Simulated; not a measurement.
**Quasiparticle gap of PtSSe/PtSSe (1T bilayer)**

Wanted: the fundamental gap of PtSSe/PtSSe (1T bilayer) with a many-body correction, and what it costs.

Calculated with an electronic-structure code; PBEsol, then G0W0 on it, plane waves, PAW.

This is a report of a sequence of runs, with most program output left out.

### 1. The structure

The cell holds 6 atoms: 2 Pt, 2 S and 2 Se. Cell: a = 3.660 Å, b = 3.660 Å, c = 43.500 Å, α = 90.0°, β = 90.0°, γ = 120.0°. Regions: layer 1 (PtSSe), 3 atoms (1 Pt, 1 S and 1 Se); layer 2 (PtSSe), 3 atoms (1 Pt, 1 S and 1 Se). Vacuum lies along c.

Structure file:

```cif
data_structure
_symmetry_space_group_name_H-M 'P 1'
_symmetry_Int_Tables_number 1
_cell_length_a 3.6600
_cell_length_b 3.6600
_cell_length_c 43.5000
_cell_angle_alpha 90.000
_cell_angle_beta 90.000
_cell_angle_gamma 120.000
_cell_volume 504.64
loop_
_atom_site_label
_atom_site_type_symbol
_atom_site_fract_x
_atom_site_fract_y
_atom_site_fract_z
_atom_site_occupancy
Pt1 Pt 0.00000 0.00000 0.43552 1
S2 S 0.33333 0.66667 0.46494 1
Se3 Se 0.66667 0.33333 0.40609 1
Pt4 Pt 0.66667 0.33333 0.56448 1
S5 S 0.00000 0.00000 0.59391 1
Se6 Se 0.33333 0.66667 0.53506 1
```

The start is a generated structure, not a measured one. At the settings of the band run the largest force is still 0.08 eV/Å. Spin-orbit coupling is left out unless a step names it. The Coulomb interaction is cut off across the vacuum.

### 2. Relaxing the structure

A relaxation at this level of theory: leftover forces would pass straight into the levels.

This step: DFT, PBEsol-D3(BJ), plane waves, PAW; PAW set soft_1.

Contents of input.yaml:

```yaml
crystal:
  lattice:
    - [3.66, 0.0, 0.0]
    - [-1.83, 3.1696529779, 0.0]
    - [0.0, 0.0, 43.5]
  atoms:
    - { symbol: Pt, position: [0.0, 0.0, 0.4355172414] }
    - { symbol: S, position: [0.3333333333, 0.6666666667, 0.4649425288] }
    - { symbol: Se, position: [0.6666666667, 0.3333333333, 0.406091954] }
    - { symbol: Pt, position: [0.6666666667, 0.3333333333, 0.5644827586] }
    - { symbol: S, position: [0.0, 0.0, 0.593908046] }
    - { symbol: Se, position: [0.3333333333, 0.6666666667, 0.5350574712] }
  periodic: [true, true, false]
kpoints:
  mp_grid: { grid: [6, 6, 1] }
hamiltonian:
  xc: pbesol
  dispersion: d3bj
  pseudopotentials: { kind: paw, paw: { folder: soft_1 }, xc_functional: pbe }
scf:
  occupations: { method: fermi_dirac, width: 0.02 }
relax:
  f_tol: 0.01
  max_steps: 100
  cell: {}
```

Started as:

```
> dft run input.yaml --threads 8 --pin off --max-ram 17510MiB --backend cpu --events-out ev --progress --plain --runs-dir out
```

Run time: 20 s. Hardware: 8 threads of Arm Neoverse V1, shared host; peak memory 1.1 GiB; 2.4 min of CPU time.

Relaxation path:

```csv
step,energy less that of the first step (eV),largest force component (eV/Å),volume (Å³)
1,0.0000,1.2877,504.64
2,-0.1858,0.4396,493.10
3,-0.2125,0.0987,490.29
4,-0.2128,0.1173,483.52
5,-0.2184,0.0156,485.20
6,-0.2184,0.0183,484.77
7,-0.2184,0.0001,484.90
8*,-0.2172,0.0004,484.90
```

Relaxation steps marked * repeat the geometry before them on a plane-wave basis chosen anew for their cell, so energy and pressure can jump there. Relaxation step 4 was tried and not accepted.

The run keeps the 6 symmetry operations that it works with, so distortions that break them were not tested.

```csv
cell as run,before,after,change
a (Å),3.660,3.588,-2.0 %
b (Å),3.660,3.588,-2.0 %
```

The atoms that moved most (Å, along periodic axes as changes of fractional coordinates times the final cell, across vacuum about the mean position):

```csv
atom,dx,dy,dz,length
Pt4,0.000,0.000,0.189,0.189
S2,0.000,0.000,-0.178,0.178
Se3,0.000,0.000,-0.157,0.157
Se6,0.000,0.000,0.131,0.131
S5,0.000,0.000,0.112,0.112
Pt1,0.000,0.000,-0.097,0.097
```

Final coordinates:

```xyz
6
Lattice="3.5877 0.0000 0.0000 -1.7938 3.1070 0.0000 0.0000 0.0000 43.5000" Properties=species:S:1:pos:R:3
Pt    0.0000    0.0000   18.8483
S     0.0000    2.0714   20.0466
Se    1.7938    1.0357   17.5080
Pt    1.7938    1.0357   24.7439
S     0.0000    0.0000   25.9468
Se    0.0000    2.0714   23.4063
```

### 3. Bands along the symmetry lines

The cheap functional maps the bands first; the places of the edges decide which points the dearer methods must see.

This step: DFT, PBEsol, plane waves, PAW; PAW set soft_1.

The cell differs from the one that the last finished run ended in (c 43.500 → 40.100 Å).

Contents of input.yaml:

```yaml
crystal:
  lattice:
    - [3.5876961505, 0.0, 0.0]
    - [-1.7938480753, 3.1070360074, 0.0]
    - [0.0, 0.0, 40.1]
  atoms:
    - { symbol: Pt, position: [0.0, 0.0, 0.4282011685] }
    - { symbol: S, position: [0.3333333333, 0.6666666667, 0.4580853978] }
    - { symbol: Se, position: [0.6666666667, 0.3333333333, 0.3947773364] }
    - { symbol: Pt, position: [0.6666666667, 0.3333333333, 0.5752254939] }
    - { symbol: S, position: [0.0, 0.0, 0.6052226636] }
    - { symbol: Se, position: [0.3333333333, 0.6666666667, 0.5418687614] }
  periodic: [true, true, false]
kpoints:
  mp_grid: { grid: [6, 6, 1] }
  band_path:
    path:
      - [0, 0, 0]
      - [0.5, 0, 0]
      - [0.3333333333333, 0.3333333333333, 0]
      - [0, 0, 0]
    npoints: 10
hamiltonian:
  xc: pbesol
  pseudopotentials: { kind: paw, paw: { folder: soft_1 }, xc_functional: pbe }
scf:
  occupations: { method: fermi_dirac, width: 0.02 }
  n_extra_bands: 6
output:
  eigenvalues: true
  forces: true
  stress: true
  write_density: true
  write_potential: true
  elf: true
  volumetric_format: npy
```

The job ended after 8 s (8 threads; peak memory 1.4 GiB; 61 s of CPU time).

Numbers from this step:

| Property | Result |
| --- | --- |
| filled bands | 40 |
| gap | 0.8285 eV |
| valence top at | k = (0.100, 0.100, 0.000) |
| conduction bottom at | k = (0.250, 0.000, 0.000) |
| least direct gap | 0.9606 eV |
| cell height | 40.1 Å |
| thickness between outer atoms | 8.439 Å |
| ionisation potential (top face) | 6.197 eV |
| electron affinity (top face) | 5.369 eV |

The gap is indirect, with the least direct gap 0.13 eV higher.

The electronic bands at the labelled points (eV, zero at the top of the highest nominally filled band):

```csv
point,band 37,band 38,band 39,band 40,band 41,band 42,band 43,band 44
Γ,-0.84,-0.47,-0.27,-0.27,2.48,2.48,3.06,3.06
halfway,-1.10,-0.54,-0.53,-0.24,0.83,1.56,2.00,2.59
M,-2.27,-2.11,-1.95,-1.54,1.95,2.19,2.60,2.78
halfway,-2.08,-1.73,-1.26,-0.99,1.30,1.80,1.89,2.45
K,-1.76,-1.63,-1.02,-0.91,0.96,1.47,1.52,2.13
halfway,-1.15,-0.94,-0.51,-0.07,1.12,1.29,1.79,2.00
Γ,-0.84,-0.47,-0.27,-0.27,2.48,2.48,3.06,3.06
```

ELF in the ca plane at fractional y = 0.000, with atoms of Pt and S within 0.2 Å of it. It is the smooth field of the valence electrons, not physical close to the nuclei.

Values, 5 rows by 16 columns, each cell a mean:
```
0.00 0.00 0.00 0.00 0.01 0.09 0.31 0.53 0.37 0.11 0.02 0.07 0.10 0.40 0.54 0.87
0.00 0.00 0.00 0.01 0.14 0.46 0.49 0.29 0.43 0.39 0.09 0.47 0.45 0.29 0.52 0.44
0.00 0.00 0.00 0.02 0.26 0.66 0.59 0.23 0.54 0.58 0.14 0.65 0.61 0.31 0.22 0.07
0.00 0.00 0.00 0.01 0.08 0.33 0.41 0.35 0.37 0.28 0.06 0.34 0.34 0.31 0.66 0.63
0.00 0.00 0.00 0.00 0.01 0.07 0.33 0.57 0.42 0.09 0.01 0.03 0.06 0.42 0.37 0.89
```
Columns run along c (16.0 Å, from fractional 0.24 to 0.64 of the cell), rows up along a (3.6 Å). Atoms in or near the plane, at fractional coordinates: Pt at (0.43, 0.00), S at (0.61, 0.00).

Valence density in the ca plane at fractional y = 0.000, with atoms of Pt and S within 0.2 Å of it. It is the smooth field of the valence electrons, not physical close to the nuclei.

Ten steps, logarithmic in the rise over the least value, from '0' (0 e/Å³) to '9' (11 e/Å³), each cell a mean:
```
00000000000000000001236999731000000000112344
00000000000000000001234676431100000111112344
00000000000000000012233343322100001122223333
00000000000000000012332222332210001233334332
00000000000000000112332222232210001233444432
00000000000000000012233333332110001223333332
00000000000000000011233555322100000112222334
00000000000000000001235888631000000001112345
00000000000000000001237999741000000000012343
```
Columns run along c (16.0 Å, from fractional 0.21 to 0.61 of the cell), rows up along a (3.6 Å). Atoms in or near the plane, at fractional coordinates: Pt at (0.43, 0.00), S at (0.61, 0.00).

### 4. G0W0 on the 6×6×1 mesh

G0W0 replaces the xc potential by the self-energy, built once from these orbitals. Only a window of levels is corrected, while the sums run over the empty bands that the input names. This step takes PAW set soft_1 files.

This step: G0W0 on PBEsol, plane waves, PAW; PAW set soft_1.

input.yaml, the sections that differ from step 3:

```yaml
kpoints:
  mp_grid: { grid: [6, 6, 1] }
scf:
  occupations: { method: fixed }
  convergence: { dr2_threshold: 1.0e-10 }
gw:
  n_empty_bands: 659
  ecut_chi: 75.0
  qp_bands: [v2, c2]
  qp_kpoints: band_edges
  screening: { model: contour_deformation }
# crystal, hamiltonian: as in step 3
# output: removed
```

Elapsed: 12 min, on 8 threads; peak memory 16 GiB.

Numbers from this step:

```
bands summed                                 : 699
plane waves in the screening matrix          : 711
q-points in the mesh                         : 36
G0W0 gap on the mesh                         : 1.708 eV
k of the valence top                         : 0, 0.1667, 0
k of the conduction bottom                   : 0.3333, 0.3333, 0
starting gap on the mesh                     : 0.9920 eV
Z at the valence top                         : 0.7127
Z at the conduction bottom                   : 0.7162
least direct G0W0 gap on the computed points : 1.839 eV
```

The gap on the mesh goes from 0.99 eV to 1.71 eV, a correction of +0.72 eV. Between the two edge states, bare exchange in place of the xc potential would open the gap by 5.34 eV, and correlation takes back 4.63 eV. The start differs from the 0.83 eV found before because this mesh misses an edge.

Limits: finite bands, cutoff and mesh; coarse mesh for a sheet; no spin polarisation; d states lean on the start; no spin-orbit coupling. v1 is the top filled band, c1 the lowest empty one. The levels before and after the correction (eV, zero at the valence-band top of each column):

```csv
,conduction bottom,valence top
Kohn-Sham,0.99,0.00
G0W0,1.71,0.00
```

```csv
,level,occupation,energy (eV)
Kohn-Sham,(0 0.167 0) v2,2,-0.131
Kohn-Sham,(0 0.167 0) v1,2,0.000
Kohn-Sham,(0 0.167 0) c1,0,1.144
Kohn-Sham,(0 0.167 0) c2,0,1.759
Kohn-Sham,(0.333 0.333 0) v2,2,-0.993
Kohn-Sham,(0.333 0.333 0) v1,2,-0.879
Kohn-Sham,(0.333 0.333 0) c1,0,0.992
Kohn-Sham,(0.333 0.333 0) c2,0,1.504
G0W0,(0 0.167 0) v2,2,-0.174
G0W0,(0 0.167 0) v1,2,0.000
G0W0,(0 0.167 0) c1,0,1.839
G0W0,(0 0.167 0) c2,0,2.474
G0W0,(0.333 0.333 0) v2,2,-0.990
G0W0,(0.333 0.333 0) v1,2,-0.914
G0W0,(0.333 0.333 0) c1,0,1.708
G0W0,(0.333 0.333 0) c2,0,2.239
```

How the two edges are built up, in eV (the quasiparticle level is the starting level plus Σx plus Σc less Vxc):

```csv
run,edge,start,Σx,Σc,Vxc,Z,QP
G0W0,valence top,-5.59,-19.08,1.61,-17.29,0.71,-5.77
G0W0,conduction bottom,-4.60,-16.13,-3.01,-19.68,0.72,-4.06
```

### 5. Spin-orbit coupling

The many-body steps leave out spin-orbit coupling, so its effect is taken from a two-component run, with twice the bands.

This step: DFT, PBEsol with spin-orbit coupling, plane waves, PAW; PAW set soft_1.

Edit input.yaml of step 4 so:

```diff
@@ -15,13 +15,23 @@
   mp_grid: { grid: [6, 6, 1] }
+  band_path:
+    path:
+      - [0.0, 0.0, 0.0]
+      - [0.5, 0.0, 0.0]
+      - [0.3333333333, 0.3333333333, 0.0]
+      - [0.1, 0.1, 0.0]
+      - [0.25, 0.0, 0.0]
+      - [0.2, 0.0, 0.0]
+    npoints: 1
 hamiltonian:
   xc: pbesol
-  pseudopotentials: { kind: paw, paw: { folder: soft_1 }, xc_functional: pbe }
+  pseudopotentials: { kind: paw_fr, paw: { folder: soft_1 }, xc_functional: pbe }
 scf:
-  occupations: { method: fixed }
-  convergence: { dr2_threshold: 1.0e-10 }
-gw:
-  n_empty_bands: 659
-  ecut_chi: 75.0
-  qp_bands: [v2, c2]
-  qp_kpoints: band_edges
-  screening: { model: contour_deformation }
+  occupations: { method: fermi_dirac, width: 0.02 }
+  n_extra_bands: 12
+magnetization:
+  noncollinear: true
+  spin_orbit: true
+output:
+  eigenvalues: true
+  forces: true
+  stress: true
```

The job ended after 34 s (8 threads; peak memory 4 GiB; 4.4 min of CPU time).

This step gave:

```yaml
gap: 0.7501 eV
valence_top_at: k = (0.100, 0.100, 0.000)
conduction_bottom_at: k = (0.250, 0.000, 0.000)
least_direct_gap: 0.8470 eV
cell_height: 40.1 Å
thickness_between_outer_atoms: 8.439 Å
ionisation_potential_top_face: 6.132 eV
electron_affinity_top_face: 5.382 eV
```

The gap stands −0.08 eV against PBEsol.

With spin-orbit coupling the PBEsol gap goes from 0.829 eV to 0.750 eV, a change of −0.078 eV, read at the same corners and edge points and on the mesh. Added to the G0W0 gap, 1.708 eV, it gives 1.629 eV.

### 6. What came out

- PBEsol gap: 0.83 eV, indirect
- G0W0 gap on the mesh: 1.71 eV, from k = (0.000, 0.167, 0.000) to k = (0.333, 0.333, 0.000)
- with the spin-orbit change: 1.63 eV
- GW settings: 6×6×1 mesh, 659 empty bands, screening to 75 eV, PAW set soft_1 files
- known limits: not at the basis limit; coarse mesh for a sheet; no spin polarisation; d states lean on the start

**Reading.** The starting gap on the GW mesh lies 0.16 eV above that of the first step, which used other files or more points, so the gap over the zone is lower by roughly that much. G0W0 changes the gap by +0.72 eV, from 0.99 eV to 1.71 eV on the mesh: the valence edge shifts by −0.18 eV and the conduction edge by +0.54 eV on the run's own scale; in a sheet such absolute shifts are far from their band limit. Z is 0.71 and 0.72 at the edges, as usual for well-defined quasiparticles. The GW step took 12 min, about 88 times the 8 s of the PBEsol step. The run is at finite bands, cutoff and mesh; with a second rung (306 bands and 41 eV gave 1.64 eV, 699 bands and 75 eV 1.71 eV), a line in one over the bands estimates the limit at 1.76 eV on this mesh. The mesh in the plane is coarse for a sheet; gap and any exciton binding can still move on denser ones. The runs have no spin polarisation. For a closed low-spin shell that is the natural state; where a d or f shell is open it is a constraint, and the gap is then not the crystal's own. With d states at the gap, one-shot GW leans hard on its start.

[Paths, hosts, dates, memory and timing lines, banners, echoed tables and standing remarks are left out of the program output.]

[Logs are printed without paths, hosts, clocks, repeated set-up lines and the standing remarks that a program may print on its own settings, such as how far it seeks lower states.]

[Runs of the session that timed out or met a known fault of the program may be left out.]

[Cells called generated may have been cut or substituted from an entry of the Crystallography Open Database or the Materials Project.]

[Hosts, paths, dates, database ids (printed as entryN), source tags and the programs' standing remarks are cut or masked in the printed files.]
